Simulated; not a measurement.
# Calculated records

```cif
data_gdge2os2
_symmetry_space_group_name_H-M 'I4/mmm'
_symmetry_Int_Tables_number 139
_cell_length_a 4.1895
_cell_length_b 4.1895
_cell_length_c 10.0113
_cell_angle_alpha 90.000
_cell_angle_beta 90.000
_cell_angle_gamma 90.000
_cell_volume 175.72
loop_
_atom_site_label
_atom_site_type_symbol
_atom_site_symmetry_multiplicity
_atom_site_Wyckoff_symbol
_atom_site_fract_x
_atom_site_fract_y
_atom_site_fract_z
_atom_site_occupancy
Os1 Os 4 d 0.50000 0.00000 0.25000 1
Gd1 Gd 2 a 0.00000 0.00000 0.00000 1
Ge1 Ge 4 e 0.50000 0.50000 0.12531 1
_calc_subject 'A hypothetical structure for GdGe2Os2'
_calc_method 'DFT, PBEsol, plane-wave PAW, default files, scalar-relativistic, ferromagnetic start, cell and ions relaxed at zero pressure (and 1 further level or step)'
_calc_program 'unnamed code'
_calc_settings_of_one_run 'cutoff 420 eV, 9×9×9 k-mesh, Fermi-Dirac occupations, smearing width 0.05 eV, collinear spin, starting moments 1 1 7 0 0 μB'
_calc_cost '2 runs, 35 s in all on 4 threads of AMD EPYC 9R45 (Zen 5), shared host (the runs of this entry)'
_calc_notes 'The run is spin-polarised, with a total moment of 7.04 μB a cell (absolute 7.13). The f shell may be open and has no Hubbard U, so its place in energy and the volume are uncertain. Bands cross the Fermi level, so it is a metal or semimetal at this level. Spin-orbit coupling is left out, which can matter for elements this heavy.'
_calc_space_group_relaxed 'I4/mmm'
_calc_conventional_cell 'a = 4.190, b = 4.190, c = 10.011 Å; α = 90.0°, β = 90.0°, γ = 90.0°'
_calc_volume_per_atom '17.57 Å³ (guess 17.94)'
_calc_total_moment '7.04 μB in the cell of 5 atoms'
```

```cif
data_gdge2os2
_symmetry_space_group_name_H-M 'I4/mmm'
_symmetry_Int_Tables_number 139
_cell_length_a 4.1884
_cell_length_b 4.1884
_cell_length_c 10.0152
_cell_angle_alpha 90.000
_cell_angle_beta 90.000
_cell_angle_gamma 90.000
_cell_volume 175.69
loop_
_atom_site_label
_atom_site_type_symbol
_atom_site_symmetry_multiplicity
_atom_site_Wyckoff_symbol
_atom_site_fract_x
_atom_site_fract_y
_atom_site_fract_z
_atom_site_occupancy
Os1 Os 4 d 0.00000 0.50000 0.25000 1
Gd1 Gd 2 a 0.00000 0.00000 0.00000 1
Ge1 Ge 4 e 0.50000 0.50000 0.12525 1
_calc_subject 'A hypothetical structure for GdGe2Os2'
_calc_method 'DFT, PBEsol, plane-wave PAW, default files, scalar-relativistic, ferromagnetic start, cell and ions relaxed at zero pressure (and 1 further level or step)'
_calc_program 'unnamed code'
_calc_settings_of_one_run 'cutoff 420 eV, 9×9×9 k-mesh, Fermi-Dirac occupations, smearing width 0.05 eV, collinear spin, starting moments 1 1 7 0 0 μB'
_calc_cost '2 runs, 34 s in all on 4 threads of AMD EPYC 9R45 (Zen 5), shared host (the runs of this entry)'
_calc_notes 'The run is spin-polarised, with a total moment of 7.04 μB a cell (absolute 7.13). The f shell may be open and has no Hubbard U, so its place in energy and the volume are uncertain. Bands cross the Fermi level, so it is a metal or semimetal at this level. Spin-orbit coupling is left out, which can matter for elements this heavy.'
_calc_space_group_relaxed 'I4/mmm'
_calc_conventional_cell 'a = 4.188, b = 4.188, c = 10.015 Å; α = 90.0°, β = 90.0°, γ = 90.0°'
_calc_volume_per_atom '17.57 Å³ (guess 16.70)'
_calc_total_moment '7.04 μB in the cell of 5 atoms'
```

[Logs are printed without paths, hosts, clocks, repeated set-up lines and the standing remarks that a program may print on its own settings, such as how far it seeks lower states.]

[Hosts, paths, dates, database ids (printed as entryN), source tags and the programs' standing remarks are cut or masked in the printed files.]
